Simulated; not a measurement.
**GeSO (1T monolayer (Janus)): the gap up the ladder of methods**

Which level of theory is worth its cost for the gap of GeSO (1T monolayer (Janus))?

Calculated with an electronic-structure code; density functionals, hybrids and G0W0, plane waves, PAW.

Most raw output is cut from this account.

In doubt: masses and optical values from hybrid runs of this build are listed as unsure (step 8), which bears on the screening that GW takes from such a start.

**1. Set-up**

The cell holds 3 atoms: 1 Ge, 1 O and 1 S. Its edges and angles: a = 3.124 Å, b = 3.124 Å, c = 27.900 Å, α = 90.0°, β = 90.0°, γ = 120.0°. Vacuum lies along c.

The structure was relaxed with LDA. The runs that relaxed it are not among those shown. The Coulomb interaction is cut off across the vacuum.

**2. LDA on the 9×9×1 mesh**

The cheap functional maps the bands first; the places of the edges decide which points the dearer methods must see.

This step: DFT, LDA, plane waves, PAW; PAW set soft_1.

input.yaml

```yaml
crystal:
  lattice:
    - [3.1242280959, 0.0, 0.0]
    - [-1.5621140479, 2.7056608982, 0.0]
    - [0.0, 0.0, 27.9]
  atoms:
    - { symbol: Ge, position: [0.0, 0.0, 0.5092491062] }
    - { symbol: O, position: [0.3333333333, 0.6666666667, 0.5417298871] }
    - { symbol: S, position: [0.6666666667, 0.3333333333, 0.4582701129] }
  periodic: [true, true, false]
kpoints:
  mp_grid: { grid: [9, 9, 1] }
  band_path:
    path:
      - [0, 0, 0]
      - [0.5, 0, 0]
      - [0.3333333333333, 0.3333333333333, 0]
      - [0, 0, 0]
    npoints: 10
hamiltonian:
  xc: lda
  pseudopotentials: { kind: paw, paw: { folder: soft_1 }, xc_functional: pbe }
scf:
  occupations: { method: fermi_dirac, width: 0.02 }
  n_extra_bands: 5
output:
  eigenvalues: true
  forces: true
  stress: true
  write_density: true
  write_potential: true
  elf: true
  volumetric_format: npy
```

Command:

```console
> dft run input.yaml --threads 4 --pin off --max-ram 17510MiB --backend cpu --events-out ev --progress --plain --runs-dir out
```

Wall time 4 s (4 threads of Arm Neoverse V1, shared host); peak memory 0.46 GiB; 15 s of CPU time.

Numbers from this step:

- filled bands: 13
- gap: 0.4636 eV
- valence top at: Γ
- conduction bottom at: Γ
- least direct gap: 0.4635 eV
- cell height: 27.9 Å
- thickness between outer atoms: 2.329 Å
- ionisation potential (top face): 6.488 eV
- electron affinity (top face): 6.025 eV

The gap is direct, at Γ.

**3. LDA+SOC on the 9×9×1 mesh**

Spin-orbit coupling can split or shift the edges; a non-collinear run measures by how much.

This step: DFT, LDA with spin-orbit coupling, plane waves, PAW; PAW set soft_1.

Edit input.yaml of step 2 so:

```diff
@@ -21,6 +21,9 @@
   xc: lda
-  pseudopotentials: { kind: paw, paw: { folder: soft_1 }, xc_functional: pbe }
+  pseudopotentials: { kind: paw_fr, paw: { folder: soft_1 }, xc_functional: pbe }
 scf:
   occupations: { method: fermi_dirac, width: 0.02 }
-  n_extra_bands: 5
+  n_extra_bands: 10
+magnetization:
+  noncollinear: true
+  spin_orbit: true
 output:
```

Run time: 23 s. Hardware: 4 threads; peak memory 1 GiB.

This step gave:

```yaml
filled_bands: 26
gap: 0.4240 eV
valence_top_at: Γ
conduction_bottom_at: Γ
least_direct_gap: 0.4240 eV
cell_height: 27.9 Å
thickness_between_outer_atoms: 2.329 Å
ionisation_potential_top_face: 6.445 eV
electron_affinity_top_face: 6.021 eV
```

The gap stands −0.04 eV against LDA.

**4. r2SCAN on the 9×9×1 mesh**

The meta-GGA depends on the orbitals through the kinetic-energy density, which usually opens the gap somewhat.

This step: DFT, r2SCAN, plane waves, PAW; PAW set soft_1.

input.yaml

```yaml
crystal:
  lattice:
    - [3.1242280959, 0.0, 0.0]
    - [-1.5621140479, 2.7056608982, 0.0]
    - [0.0, 0.0, 27.9]
  atoms:
    - { symbol: Ge, position: [0.0, 0.0, 0.5092491062] }
    - { symbol: O, position: [0.3333333333, 0.6666666667, 0.5417298871] }
    - { symbol: S, position: [0.6666666667, 0.3333333333, 0.4582701129] }
  periodic: [true, true, false]
kpoints:
  mp_grid: { grid: [9, 9, 1] }
  band_path:
    path: [[0.0, 0.0, 0.0], [0.5, 0.0, 0.0], [0.3333333333, 0.3333333333, 0.0]]
    npoints: 1
hamiltonian:
  xc: r2scan
  pseudopotentials: { kind: paw, paw: { folder: soft_1 } }
scf:
  occupations: { method: fixed }
  n_extra_bands: 5
output:
  eigenvalues: true
  forces: true
  stress: true
```

Run time: 6.5 s. Hardware: 4 threads; peak memory 0.89 GiB; 24 s of CPU time.

Numbers from this step:

- gap: 0.9750 eV
- valence top at: Γ
- conduction bottom at: Γ
- least direct gap: 0.9750 eV
- ionisation potential (top face): 6.411 eV
- electron affinity (top face): 5.436 eV

The gap stands +0.51 eV against LDA.

**5. HSE06 on the 6×6×1 mesh**

The screened hybrid is the usual rung above semilocal functionals: a quarter of exact exchange, cut off beyond a few ångström.

This step: DFT, HSE06, plane waves, PAW; PAW set soft_1.

Edit input.yaml of step 4 so:

```diff
@@ -11,3 +11,3 @@
 kpoints:
-  mp_grid: { grid: [9, 9, 1] }
+  mp_grid: { grid: [6, 6, 1] }
   band_path:
@@ -16,3 +16,3 @@
 hamiltonian:
-  xc: r2scan
+  xc: hse06
   pseudopotentials: { kind: paw, paw: { folder: soft_1 } }
@@ -21,5 +21,8 @@
   n_extra_bands: 5
+  convergence: { dr2_threshold: 1.0e-10 }
 output:
   eigenvalues: true
-  forces: true
-  stress: true
+  write_density: true
+  write_potential: true
+  elf: true
+  volumetric_format: npy
```

The job ended after 40 s (4 threads; peak memory 2.6 GiB; 2.5 min of CPU time).

This step gave:

| Quantity | Value |
| --- | --- |
| gap | 1.553 eV |
| valence top at | Γ |
| conduction bottom at | Γ |
| least direct gap | 1.553 eV |
| ionisation potential (top face) | 6.782 eV |
| electron affinity (top face) | 5.229 eV |

The gap stands +1.09 eV against LDA.

**6. PBE0 on the 6×6×1 mesh**

PBE0 differs from HSE06 by long-range exchange, so the pair shows what that tail is worth.

This step: DFT, PBE0, plane waves, PAW; PAW set soft_1.

Edit input.yaml of step 5 so:

```diff
@@ -16,3 +16,3 @@
 hamiltonian:
-  xc: hse06
+  xc: pbe0
   pseudopotentials: { kind: paw, paw: { folder: soft_1 } }
@@ -21,8 +21,3 @@
   n_extra_bands: 5
-  convergence: { dr2_threshold: 1.0e-10 }
 output:
   eigenvalues: true
-  write_density: true
-  write_potential: true
-  elf: true
-  volumetric_format: npy
```

Run time: 38 s. Hardware: 4 threads; peak memory 2.7 GiB.

Numbers from this step:

| Item | Value |
| --- | --- |
| gap | 2.262 eV |
| valence top at | Γ |
| conduction bottom at | Γ |
| least direct gap | 2.262 eV |
| ionisation potential (top face) | 7.158 eV |
| electron affinity (top face) | 4.896 eV |

The gap stands +1.80 eV against LDA.

**7. G0W0@LDA, 6×6×1 mesh, 457 empty bands, screening to 90 eV, PAW set soft_1 files**

Now the one-shot GW correction: screening in the RPA, then the self-energy of the levels asked for. This step takes PAW set soft_1 files.

This step: G0W0 on LDA, plane waves, PAW; PAW set soft_1.

input.yaml

```yaml
crystal:
  lattice:
    - [3.1242280959, 0.0, 0.0]
    - [-1.5621140479, 2.7056608982, 0.0]
    - [0.0, 0.0, 27.9]
  atoms:
    - { symbol: Ge, position: [0.0, 0.0, 0.5092491062] }
    - { symbol: O, position: [0.3333333333, 0.6666666667, 0.5417298871] }
    - { symbol: S, position: [0.6666666667, 0.3333333333, 0.4582701129] }
  periodic: [true, true, false]
kpoints:
  mp_grid: { grid: [6, 6, 1] }
hamiltonian:
  xc: lda
  pseudopotentials: { kind: paw, paw: { folder: soft_1 }, xc_functional: pbe }
scf:
  occupations: { method: fixed }
  convergence: { dr2_threshold: 1.0e-10 }
gw:
  n_empty_bands: 457
  ecut_chi: 90.0
  qp_bands: [v2, c2]
  qp_kpoints: band_edges
  screening: { model: contour_deformation }
```

Wall time 3.6 min (4 threads); peak memory 3.7 GiB; 14 min of CPU time.

Numbers from this step:

| Item | Value |
| --- | --- |
| bands summed | 470 |
| plane waves in the screening matrix | 493 |
| G0W0 gap on the mesh | 1.917 eV |
| k of the valence top | 0, 0, 0 |
| k of the conduction bottom | 0, 0, 0 |
| starting gap on the mesh | 0.4532 eV |
| least direct G0W0 gap on the computed points | 1.917 eV |

The gap on the mesh goes from 0.45 eV to 1.92 eV, a correction of +1.46 eV. The program marks an edge row as in doubt. Between the two edge states, bare exchange in place of the xc potential would open the gap by 6.47 eV, and correlation takes back 5.00 eV.

**8. G0W0@HSE06, 6×6×1 mesh, 212 empty bands, screening to 54 eV, PAW set soft_1 files**

One-shot GW remembers its start. Another functional's orbitals and levels show by how much. Bands and cutoff are not those of the step before, so part of the change comes from them.

This step: G0W0 on HSE06, plane waves, PAW; PAW set soft_1.

input.yaml, the sections that differ from step 7:

```yaml
hamiltonian:
  xc: hse06
  pseudopotentials: { kind: paw, paw: { folder: soft_1 } }
scf:
  occupations: { method: fixed }
gw:
  n_empty_bands: 212
  ecut_chi: 54.0
  qp_bands: [v2, c2]
  qp_kpoints: band_edges
  screening: { model: contour_deformation }
# crystal, kpoints: as in step 7
```

Elapsed: 2.6 min, on 4 threads; peak memory 2.7 GiB; 9.5 min of CPU time.

This step gave:

| Quantity | Value |
| --- | --- |
| bands summed | 225 |
| plane waves in the screening matrix | 195 |
| G0W0 gap on the mesh | 2.599 eV |
| k of the valence top | 0, 0, 0 |
| k of the conduction bottom | 0, 0, 0 |
| starting gap on the mesh | 1.553 eV |
| least direct G0W0 gap on the computed points | 2.599 eV |

Against the run with 6×6×1 mesh, 457 empty bands, screening to 90 eV, PAW set soft_1 files on LDA, the gap moves by +0.68 eV, while the start moved by +1.10 eV.

**9. All levels together**

Times are wall times on 4 threads of Arm Neoverse V1, shared host, good to a factor of about two. G0W0 rows are gaps on the mesh, lowered by the amount that the mesh misses the start's edges, a rough step that assumes the same correction there, and left as they are where G0W0 moved an edge. Each GW time includes its own self-consistent start, and the row with a band path holds that path's cost.

```csv
level,mesh,"empty bands, cutoff",gap (eV),least direct gap (eV),time
LDA,9×9×1,-,0.46,0.46,4 s
LDA+SOC,9×9×1,-,0.42,0.42,23 s
r2SCAN,9×9×1,-,0.97,0.97,6.5 s
HSE06,6×6×1,-,1.55,1.55,40 s
PBE0,6×6×1,-,2.26,2.26,38 s
G0W0@LDA,6×6×1,"457, 90 eV",1.92,-,3.6 min
G0W0@HSE06,6×6×1,"212, 54 eV",2.60,-,2.6 min
```

**10. Outcome**

```json
{
  "LDA": "0.46 eV",
  "LDA+SOC": "0.42 eV",
  "r2SCAN": "0.97 eV",
  "HSE06": "1.55 eV",
  "PBE0": "2.26 eV",
  "G0W0@LDA": "1.92 eV (470 bands)",
  "G0W0@HSE06": "2.60 eV (225 bands)",
  "how G0W0 is read": "gap on the mesh, lowered by the amount that the mesh misses the start's edges, a rough step that assumes the same correction there",
  "known limits": "not at the basis limit; coarse mesh for a sheet; no spin-orbit coupling"
}
```

What this shows: No functional comes within 0.25 eV of G0W0@LDA. Of the functionals, PBE0 lies nearest G0W0@LDA (+0.34 eV), at 0.18 times its time; HSE06 is about as near. The G0W0 values span 0.68 eV over their starting points, which themselves span 1.10 eV; the highest and lowest are at different counts of bands, so the spread is not like for like. PBE0 lies 0.71 eV above HSE06, from the long-range exchange that HSE06 screens away. Spin-orbit coupling changes the LDA gap by −0.04 eV; only rows marked SOC hold it. The G0W0 rows differ in bands and cutoff, so their differences hold a basis part of either sign. Bands and cutoff are finite, so the gap is not at the basis limit. The miss can reach some tenths of an eV and take either sign; the mesh is an error of its own. The mesh in the plane is coarse for a sheet; gap and any exciton binding can still move on denser ones. The program marks a band-edge row as in doubt, so the gap is less sure than its digits.

[Paths, hosts, dates, memory and timing lines, banners, echoed tables and standing remarks are left out of the program output.]

[Logs are printed without paths, hosts, clocks, repeated set-up lines and the standing remarks that a program may print on its own settings, such as how far it seeks lower states.]

[Runs of the session that timed out or met a known fault of the program may be left out.]

[Cells called generated may have been cut or substituted from an entry of the Crystallography Open Database or the Materials Project.]

[Hosts, paths, dates, database ids (printed as entryN), source tags and the programs' standing remarks are cut or masked in the printed files.]
